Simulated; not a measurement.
# The MXene Nb2C1: bands and core levels, part 3 of 5

Aim: core-level components, unfolded bands and work function of the MXene Nb2C1.

DFT, PBE, plane-wave PAW, default files, scalar-relativistic (the session's first sound run).

So far, work function, upper face (eV): step 2 (relaxation) 4.53.

## 3. Layer-resolved bands, DOS and potential (continued)

Shapes are the site's partial DOS without matrix elements, which overweights lines from ligand s bands. Intensity against emission energy less the core level's binding energy, zero at the Fermi level; read off at these points; values in % of the unpolarised maximum:

```
emission energy less the core level's binding energy (eV)  Nb L-beta2     C K  C K, E along x  C K, E along y  C K, E along z
                                                   -13.50        3.34  0.0720          0.0747          0.0747          0.0666
                                                   -13.00        4.39  0.0830          0.0870          0.0870          0.0749
                                                   -12.50        6.14  0.0995           0.107           0.107          0.0848
                                                   -12.00        9.07   0.139           0.161           0.161          0.0968
                                                   -11.50        13.0   0.284           0.371           0.371           0.112
                                                   -11.00        14.8   0.326           0.424           0.424           0.131
                                                   -10.50        12.5   0.201           0.224           0.224           0.154
                                                   -10.00        9.45   0.206           0.217           0.217           0.185
                                                    -9.50        7.77   0.245           0.254           0.254           0.227
                                                    -9.00        7.30   0.305           0.315           0.315           0.286
                                                    -8.50        7.69   0.398           0.410           0.410           0.372
                                                    -8.00        8.87   0.545           0.562           0.562           0.510
                                                    -7.50        11.1   0.804           0.829           0.829           0.756
                                                    -7.00        14.9    1.36            1.38            1.38            1.32
                                                    -6.50        21.7    3.35            3.00            3.00            4.05
                                                    -6.00        32.3    15.9            15.6            15.6            16.5
                                                    -5.50        44.5    45.2            53.3            53.3            28.8
                                                    -5.00        55.0    40.6            47.7            47.7            26.5
                                                    -4.50        64.0    62.7            61.0            61.0            65.9
                                                    -4.12        66.4    99.1            86.3            86.3             125
                                                    -4.00        65.8    93.3            81.4            81.4             117
                                                    -3.50        59.7    14.2            11.6            11.6            19.4
                                                    -3.00        59.3    3.39            3.12            3.12            3.92
                                                    -2.50        66.4    2.45            2.30            2.30            2.76
                                                    -2.00        75.1    2.30            1.90            1.90            3.10
                                                    -1.50        85.3    1.84            1.43            1.43            2.65
                                                    -1.00        97.2    2.16            2.19            2.19            2.09
                                                    -0.72        99.9    3.32            2.77            2.77            4.41
                                                    -0.50        97.1    4.28            3.07            3.07            6.64
                                                     0.00        74.4    3.03            2.05            2.05            4.06
                                                     0.50        46.0   0.332           0.285           0.285           0.391
                                                     1.00        27.9   0.212           0.196           0.196           0.239
```

Window up to 1.4 eV. Shell moments, by row:

```
element  shell  occupied states an atom  centre of occupied part (eV)  rms width of occupied part (eV)  centre up to the window's top (eV)  rms width up to the window's top (eV)
     Nb     5s                   0.6753                        -4.063                            4.174                              -3.257                                  4.215
     Nb    5p*                   0.2112                        -4.446                            3.985                              -3.466                                  4.091
     Nb     4d                    4.001                         -2.91                            2.781                              -1.916                                  2.895
      C     2s                    1.209                        -10.34                            2.805                              -9.988                                  3.349
      C     2p                    3.023                        -4.472                            1.025                              -4.215                                  1.508
```

Shapes are the site's partial DOS without matrix elements, which overweights lines from ligand s bands. Emission peaks, by row:

```
          line  energy (eV)  height (%)
    Nb L-beta2       -11.05       14.89
    Nb L-beta2        -4.15        66.5
    Nb L-beta2        -0.75         100
           C K        -5.35       48.34
           C K         -4.1         100
           C K        -0.25       5.166
C K, E along x        -5.35       58.08
C K, E along x         -4.1       87.12
C K, E along y        -5.35       58.08
C K, E along y         -4.1       87.12
C K, E along z        -5.45       29.05
C K, E along z         -4.1       125.8
C K, E along z         -0.3       7.805
```

Recipe: projected DOS times atomic cross section and asymmetry factor (linear light, 0° from the polarisation), occupied states only, Fermi edge at 300 K, a Lorentzian width of 0.05 eV growing by 0.03 eV per eV of binding energy, and a resolution of 0.3 eV. Each atom is damped by exp[−depth/(λ cos θ)], θ = 0° from the normal, λ from the universal curve. Curves are cut 10 eV under the photon energy, above any shell that the free atom's threshold puts out of reach, or at the lower edge of the window: 11.2 eV at 21.2 eV, 13.7 eV at 100 eV, 13.7 eV at 1486.7 eV and 13.7 eV at 8047.8 eV. A star in tables and legends marks shells that hold the states left over by the projection (1.2 % of the filled ones), a stand-in for orbitals that the files don't project on. Matrix elements of the solid and inelastic losses aren't modelled, nor non-dipole terms, which matter above 3 keV.

Share of each shell in the spectrum's area (%), by photon energy:

```
 shell  21.2 eV  100 eV  1486.7 eV  8047.8 eV
 Nb 5s      0.1     4.2        6.0       46.8
Nb 5p*      0.1     0.1        0.6        1.7
 Nb 4d     73.6     3.7       84.8       39.6
  C 2s      1.8    48.7        8.4       11.9
  C 2p     24.5    43.4        0.3        0.1
```

Cross sections used, in Mb an electron:

```
 shell  21.2 eV  100 eV  1486.7 eV  8047.8 eV
 Nb 5s    0.024   0.014     2.0e-4     7.0e-6
Nb 5p*    0.084  0.0028     7.2e-5     1.1e-6
 Nb 4d      5.1   0.023     6.5e-4     1.8e-6
  C 2s     0.58    0.18     3.1e-4     2.0e-6
  C 2p      2.7   0.079     9.8e-6     1.2e-8
```

Regions along c: top from 10.4 to 13.9 Å, middle from 8.1 to 9.3 Å.

States with weight above 0.08 nearest the zero at K of the zone, within the window kept, -6.2 to 1.2 eV (levels that the program groups as degenerate share a row):

```
E (eV)  weight, total  weight, top  weight, middle
 -4.98           2.00         0.08            1.31
 -3.77           1.00         0.03            0.32
 -1.02           1.00         0.17            0.13
 -0.85           2.00         0.25            0.23
  0.48           1.00         0.23            0.11
```

States with weight above 0.08 nearest the zero at Γ of the zone, within the window kept, -6.2 to 1.2 eV (levels that the program groups as degenerate share a row):

```
E (eV)  weight, total  weight, top  weight, middle
 -6.24           1.00         0.06            0.25
 -4.09           2.00         0.04            1.08
 -1.02           1.00         0.23            0.14
 -0.53           1.00         0.41            0.07
 -0.50           1.00         0.30            0.17
 -0.29           2.00         0.11            0.34
```

States with weight above 0.08 nearest the zero at M of the zone, within the window kept, -6.2 to 1.2 eV (levels that the program groups as degenerate share a row):

```
E (eV)  weight, total  weight, top  weight, middle
 -5.84           1.00         0.04            0.54
 -4.15           1.00         0.04            0.38
 -3.98           1.00         0.04            0.65
 -3.05           1.00         0.07            0.24
  0.22           1.00         0.26            0.08
  0.23           1.00         0.27            0.07
```

The largest force component on a free atom is 0.005 eV/Å, so the atoms are at rest for these settings too. At the Fermi level the DOS is 11.14 states/eV a cell, and on the broadened curves Nb 4d holds 75 % of the total there.

## 4. With spin–orbit coupling

This step: DFT, PBE, plane-wave PAW, default files, with spin-orbit coupling.

Spin–orbit coupling splits and shifts levels of heavy atoms, so the bands are solved again with spinors.

Contents of input.yaml:

```yaml
crystal:
  lattice:
    - [6.2368488777, 0.0, 0.0]
    - [-3.1184244388, 5.4012695676, 0.0]
    - [0.0, 0.0, 17.4]
  atoms:
    - { symbol: Nb, position: [0.3333333333, 0.6666666667, 0.5681783911] }
    - { symbol: Nb, position: [0.3333333333, 0.1666666667, 0.5681783911] }
    - { symbol: Nb, position: [0.8333333333, 0.6666666667, 0.5681783911] }
    - { symbol: Nb, position: [0.8333333333, 0.1666666667, 0.5681783911] }
    - { symbol: C, position: [0.1666666667, 0.3333333333, 0.5] }
    - { symbol: C, position: [0.1666666667, 0.8333333333, 0.5] }
    - { symbol: C, position: [0.6666666667, 0.3333333333, 0.5] }
    - { symbol: C, position: [0.6666666667, 0.8333333333, 0.5] }
    - { symbol: Nb, position: [0.0, 0.0, 0.4318216089] }
    - { symbol: Nb, position: [0.0, 0.5, 0.4318216089] }
    - { symbol: Nb, position: [0.5, 0.0, 0.4318216089] }
    - { symbol: Nb, position: [0.5, 0.5, 0.4318216089] }
kpoints:
  mp_grid: { grid: [6, 6, 1] }
  band_path:
    path:
      - [0.3333333333333, 0.3333333333333, 0.0]
      - [0.0, 0.0, 0.0]
      - [0.5, 0.0, 0.0]
      - [0.3333333333333, 0.3333333333333, 0.0]
    npoints: 20
scf:
  occupations: { method: fermi_dirac, width: 0.05 }
  n_extra_bands: 24
hamiltonian:
  xc: pbe
  pseudopotentials: { kind: paw_fr }
output:
  forces: true
  write_potential: true
  volumetric_format: []
  fatbands: true
magnetization:
  noncollinear: true
  spin_orbit: true
```

Run with:

```
> dft run input.yaml --threads 4 --pin off --max-ram 14336MiB --backend cpu --events-out ev --progress --plain --runs-dir out
```

Numbers of over 12 decimals in the logs are rounded to 6 here.

Log:

```text
[...]
non-collinear run that drives no moment, with spin-orbit: no starting moment large enough to seed its density (crystal.atoms[].spin), no starting occupations that ask for one, no magnetisation constraint and no magnetic field, so the semilocal B_xc is pinned to zero
Crystal: 12 atoms, lattice volume = 586.152 Å³
Basis set: ecut = 420 eV, 11471 PW (Γ), exchange–correlation on 90×90×240 points (8 copies of the dense FFT grid, shifted against one another)
Bands: 144, of which v1, the nominal top of the filled ones, is band 120 counted from 1 (119 counted from 0)
Symmetry: 48 space group operations + 48 with time reversal
[...]
k-points: 7 of 36
Projection manifold: j_resolved (fully-relativistic pseudo-atomic orbitals)
[...]
SCF iter   1: F=—  HF=-37450.106357 eV  |F-HF|=—  |Δ(HF+E_count)|=         —  Δρ=8.81e-2  dr2=1.09e2  dr2_m=0.00e0 (ungated)  ethr=3.10e-3  |M|=0.00e0 ∫|m|=0.00e0 μB  |m|>n=0.0e0 m-floor=0.0e0 τ_xc=0.0e0  β_m=1.00  ⟨swp⟩=8.6  Hψ=3025  notcnv=0  defer=2
[...]
spin=Noncollinear: LDOS preconditioning applied to the charge; magnetization (m_x, m_y, m_z) channels mix plain (no charge-response kernel on spin).
SCF iter   2: F=—  HF=-37435.767522 eV  |F-HF|=—  |Δ(HF+E_count)|=    1.43e1  Δρ=6.90e-2  dr2=4.88e1  dr2_m=0.00e0 (ungated)  ethr=3.10e-3  |M|=0.00e0 ∫|m|=0.00e0 μB  |m|>n=0.0e0 m-floor=0.0e0 τ_xc=0.0e0  β_m=0.80  ⟨swp⟩=5.9  Hψ=1562  notcnv=0  defer=24
[...]
SCF iter  10: F=-37426.263932 eV  HF=-37426.263932 eV  |F-HF|=7.08e-9  |Δ(HF+E_count)|=   2.68e-8  Δρ=1.09e-6  dr2=4.51e-9  dr2_m=0.00e0 (ungated)  ethr=8.33e-11  |M|=0.00e0 ∫|m|=0.00e0 μB  |m|>n=0.0e0 m-floor=0.0e0 τ_xc=0.0e0  ⟨swp⟩=20.7  Hψ=4533  notcnv=0
SCF 1 converged in 10 iterations: F = -37426.263932 eV  dr2 = 4.51e-9
[...]
SCF converged after 10 iterations
Magnetization: |M| = 0.0000 μB,  M = (+0.0000, +0.0000, +0.0000) μB
Absolute magnetization: 0.0000 μB (∫|m|)
  site 0: m = (+0.0000, +0.0000, +0.0000) μB, |m| = 0.0000 μB  (R = 0.89 Å)
  site 1: m = (+0.0000, +0.0000, +0.0000) μB, |m| = 0.0000 μB  (R = 0.89 Å)
  site 2: m = (+0.0000, +0.0000, +0.0000) μB, |m| = 0.0000 μB  (R = 0.89 Å)
  site 3: m = (+0.0000, +0.0000, +0.0000) μB, |m| = 0.0000 μB  (R = 0.89 Å)
  site 4: m = (+0.0000, +0.0000, +0.0000) μB, |m| = 0.0000 μB  (R = 0.89 Å)
  site 5: m = (+0.0000, +0.0000, +0.0000) μB, |m| = 0.0000 μB  (R = 0.89 Å)
  site 6: m = (+0.0000, +0.0000, +0.0000) μB, |m| = 0.0000 μB  (R = 0.89 Å)
  site 7: m = (+0.0000, +0.0000, +0.0000) μB, |m| = 0.0000 μB  (R = 0.89 Å)
  site 8: m = (+0.0000, +0.0000, +0.0000) μB, |m| = 0.0000 μB  (R = 0.89 Å)
  site 9: m = (+0.0000, +0.0000, +0.0000) μB, |m| = 0.0000 μB  (R = 0.89 Å)
  site 10: m = (+0.0000, +0.0000, +0.0000) μB, |m| = 0.0000 μB  (R = 0.89 Å)
  site 11: m = (+0.0000, +0.0000, +0.0000) μB, |m| = 0.0000 μB  (R = 0.89 Å)
Free energy (F): -37426.263932 eV
[...]
Internal energy: -37426.170937 eV  (E = F + TS)
E sigma→0 (E₀):  -37426.217435 eV
Entropy (-TS):   -0.092995 eV (-7.750 meV/atom)
Fermi energy:    1.914143 eV
[...]
--- Forces (eV/Å), atoms counted from 1 ---
  atom   1  Nb    -0.00000000     0.00000000    -0.00344571
  atom   2  Nb    -0.00000000     0.00000000    -0.00344571
  atom   3  Nb    -0.00000000     0.00000000    -0.00344571
  atom   4  Nb    -0.00000000     0.00000000    -0.00344571
  atom   5  C      0.00000000     0.00000000     0.00000000
  atom   6  C      0.00000000     0.00000000     0.00000000
  atom   7  C     -0.00000000     0.00000000     0.00000000
  atom   8  C     -0.00000000     0.00000000    -0.00000000
  atom   9  Nb     0.00000000    -0.00000000     0.00344571
  atom  10  Nb     0.00000000    -0.00000000     0.00344571
  atom  11  Nb     0.00000000    -0.00000000     0.00344571
  atom  12  Nb     0.00000000    -0.00000000     0.00344571
  max |Σ_I F_I| component: 6.65e-18 eV/Å
--- Band table (eV; the first three rows and the last of 7) ---
  k-point 0: bands = [... 116 lower, 2.1288, 2.1288, 2.1438, 2.1438, 2.1438, 2.1438, 2.1438, 2.1438, ... 20 higher]
  k-point 1: bands = [... 116 lower, 1.9238, 1.9238, 1.9238, 1.9238, 1.9828, 1.9828, 1.9828, 1.9828, ... 20 higher]
  k-point 2: bands = [... 116 lower, 1.6200, 1.6200, 1.6200, 1.6200, 2.0073, 2.0073, 2.1355, 2.1355, ... 20 higher]
  k-point 6: bands = [... 116 lower, 1.6503, 1.6503, 1.6503, 1.6503, 1.7827, 1.7827, 1.7827, 1.7827, ... 20 higher]
```

Wall time 19 min (4 threads of Arm Neoverse V1, shared host); peak memory 7.1 GiB.

This step gave:

```yaml
free_energy: -37426.2639 eV
energy_at_zero_smearing: -37426.2174 eV
smearing_term_ts: 0.09299 eV
fermi_energy: 1.914 eV
work_function_upper_face: 4.534 eV
work_function_lower_face: 4.534 eV
```

Electronic bands along the path, in eV, zero at the Fermi level; # counts the bands kept:

```
  point    #31    #32    #33    #34    #35    #36    #37    #38
      K  -0.26  -0.26  -0.13  -0.13  -0.13  -0.13  -0.13  -0.13
halfway  -0.15  -0.15  -0.10  -0.10   0.12   0.12   0.89   0.89
      Γ   0.23   0.23   0.23   0.23   0.23   0.23   1.31   1.31
halfway  -0.11  -0.11  -0.11  -0.11   0.01   0.01   1.06   1.06
      M  -0.49  -0.49   0.55   0.55   0.55   0.55   0.62   0.62
halfway  -0.38  -0.38   0.28   0.28   0.40   0.40   0.40   0.40
      K  -0.26  -0.26  -0.13  -0.13  -0.13  -0.13  -0.13  -0.13
```

Side by side:

```
                      quantity  this run  base run  difference
work function, upper face (eV)    4.5335    4.5316     0.00190
work function, lower face (eV)    4.5335    4.5316     0.00190
```

Of the bands kept, 14 cross the Fermi level on this path (spinor bands, one electron each).

## 5. Core holes

This step: DFT, PBE, plane-wave PAW, default files, scalar-relativistic.

One site of each element is chosen, so the run gives levels and no shifts between sites. Each chosen atom gets a core hole in a self-consistent pass of its own.

input.yaml: that of step 4 with these lines changed.

```diff
@@ -20,15 +20,8 @@
   mp_grid: { grid: [6, 6, 1] }
-  band_path:
-    path:
-      - [0.3333333333333, 0.3333333333333, 0.0]
-      - [0.0, 0.0, 0.0]
-      - [0.5, 0.0, 0.0]
-      - [0.3333333333333, 0.3333333333333, 0.0]
-    npoints: 20
 scf:
   occupations: { method: fermi_dirac, width: 0.05 }
-  n_extra_bands: 24
+  n_extra_bands: 11
 hamiltonian:
   xc: pbe
-  pseudopotentials: { kind: paw_fr }
+  pseudopotentials: { kind: paw }
 output:
@@ -37,5 +30,5 @@
   volumetric_format: []
-  fatbands: true
-magnetization:
-  noncollinear: true
-  spin_orbit: true
+  core_levels:
+    shells: { C: "1s", Nb: "3d" }
+    counted_from: fermi_level
+    add_spin: false
```

Log:

```text
[...]
Crystal: 12 atoms, lattice volume = 586.152 Å³
Basis set: ecut = 420 eV, 11471 PW (Γ), exchange–correlation on 90×90×240 points (8 copies of the dense FFT grid, shifted against one another)
Bands: 71, of which v1, the nominal top of the filled ones, is band 60 counted from 1 (59 counted from 0)
Symmetry: 48 space group operations
[...]
k-points: 7 of 36
[...]
SCF iter   1: F=—  HF=-37418.256455 eV  |F-HF|=—  |Δ(HF+E_count)|=         —  Δρ=4.60e-3  dr2=1.23e-1  ethr=1.77e-3  ⟨swp⟩=8.4  Hψ=2239  notcnv=0  defer=1
[...]
SCF iter   8: F=-37418.241318 eV  HF=-37418.241318 eV  |F-HF|=3.04e-9  |Δ(HF+E_count)|=   5.79e-7  Δρ=2.08e-6  dr2=6.02e-8  ethr=8.33e-11  ⟨swp⟩=16.4  Hψ=4626  notcnv=0
SCF 1 converged in 8 iterations: F = -37418.241318 eV  dr2 = 6.02e-8
[...]
── core hole 1/2: 3d of Nb 0 ──
── 3d of Nb 0: 202.196 eV over the cell without the hole, in 12 iterations ──
── core hole 2/2: 1s of C 4 ──
── 1s of C 4: 282.551 eV over the cell without the hole, in 10 iterations ──
SCF converged after 8 iterations
Free energy (F): -37418.241318 eV
[...]
Internal energy: -37418.149205 eV  (E = F + TS)
E sigma→0 (E₀):  -37418.195262 eV
Entropy (-TS):   -0.092113 eV (-7.676 meV/atom)
Fermi energy:    1.915962 eV
[...]
--- Forces (eV/Å), atoms counted from 1 ---
  atom   1  Nb    -0.00000000     0.00000000    -0.00479506
  atom   2  Nb    -0.00000000     0.00000000    -0.00479506
  atom   3  Nb    -0.00000000     0.00000000    -0.00479506
  atom   4  Nb    -0.00000000     0.00000000    -0.00479506
  atom   5  C     -0.00000000    -0.00000000     0.00000000
  atom   6  C     -0.00000000     0.00000000     0.00000000
  atom   7  C      0.00000000     0.00000000     0.00000000
  atom   8  C      0.00000000     0.00000000    -0.00000000
  atom   9  Nb     0.00000000    -0.00000000     0.00479506
  atom  10  Nb     0.00000000    -0.00000000     0.00479506
  atom  11  Nb     0.00000000    -0.00000000     0.00479506
  atom  12  Nb     0.00000000    -0.00000000     0.00479506
  max |Σ_I F_I| component: 7.81e-18 eV/Å
--- Band table (eV; the first three rows and the last of 7) ---
  k-point 0: bands = [... 56 lower, 2.1329, 2.1329, 2.1329, 2.1479, 2.1479, 2.1479, 3.2308, 3.2308, ... 7 higher]
  k-point 1: bands = [... 56 lower, 1.8164, 1.9144, 1.9285, 1.9285, 1.9851, 1.9851, 3.0263, 3.1674, ... 7 higher]
  k-point 2: bands = [... 56 lower, 1.3531, 1.5083, 1.6211, 1.6211, 2.0098, 2.1285, 2.7017, 2.7017, ... 7 higher]
  k-point 6: bands = [... 56 lower, 1.0645, 1.6585, 1.6585, 1.6585, 1.7741, 1.7741, 1.7741, 2.4000, ... 7 higher]
--- Core levels from the Fermi level (as output.core_levels.counted_from types it; a hole's nearest image at 6.2 Å) ---
  the holes have no spin, as output.core_levels.add_spin types it
  atom         alike  shell      binding/eV   shift/eV difference/eV images/eV   SCF
  Nb 0             8     3d         202.196     +0.000       202.196         –    12
  C 4              4     1s         282.551     +0.000       282.551         –    10
  the dataset of Nb with a 3d hole: scattering error 0.003 eV; free atom: scalar-relativistic, large and small components
  the two lines of Nb's 3d: 3d3/2 +1.656 eV and 3d5/2 -1.104 eV off its levels, 2 : 3 in strength
  the dataset of C with a 1s hole: scattering error 0.003 eV (0.001 eV in the local channel); free atom: scalar-relativistic, large and small components
```

Run time: 25 s. Hardware: 4 threads; peak memory 1.4 GiB.

Numbers from this step:

```yaml
free_energy: -37418.2413 eV
energy_at_zero_smearing: -37418.1953 eV
smearing_term_ts: 0.09211 eV
fermi_energy: 1.916 eV
work_function_upper_face: 4.532 eV
work_function_lower_face: 4.532 eV
```

Levels are total-energy differences with one electron taken from the core. The electron goes to the Fermi level, so the difference is a binding energy from E_F. The hole's nearest image is 6.2 Å away, and the holes carry no spin, so absolute levels are rough.

```
atom   region  shell  level (eV)  shift (eV)     j lines (eV)  doubts
 Nb1  layer 1     3d      202.20           -  203.85 / 201.09       -
  C5  layer 2     1s      282.55           -                -       -
```

Levels of p, d and f shells are means over their two j lines, weighted by degeneracy; the splitting comes from the atom's own solve. 

(Continued in part 4 of 5.)

[Logs are printed without paths, hosts, clocks, repeated set-up lines and the standing remarks that a program may print on its own settings, such as how far it seeks lower states.]

[Hosts, paths, dates, database ids (printed as entryN), source tags and the programs' standing remarks are cut or masked in the printed files.]

[Maps of the electrostatic potential energy from the program leave out the sawtooth potential of an applied field or a dipole correction, so their vacuum need not be flat; work functions include it.]
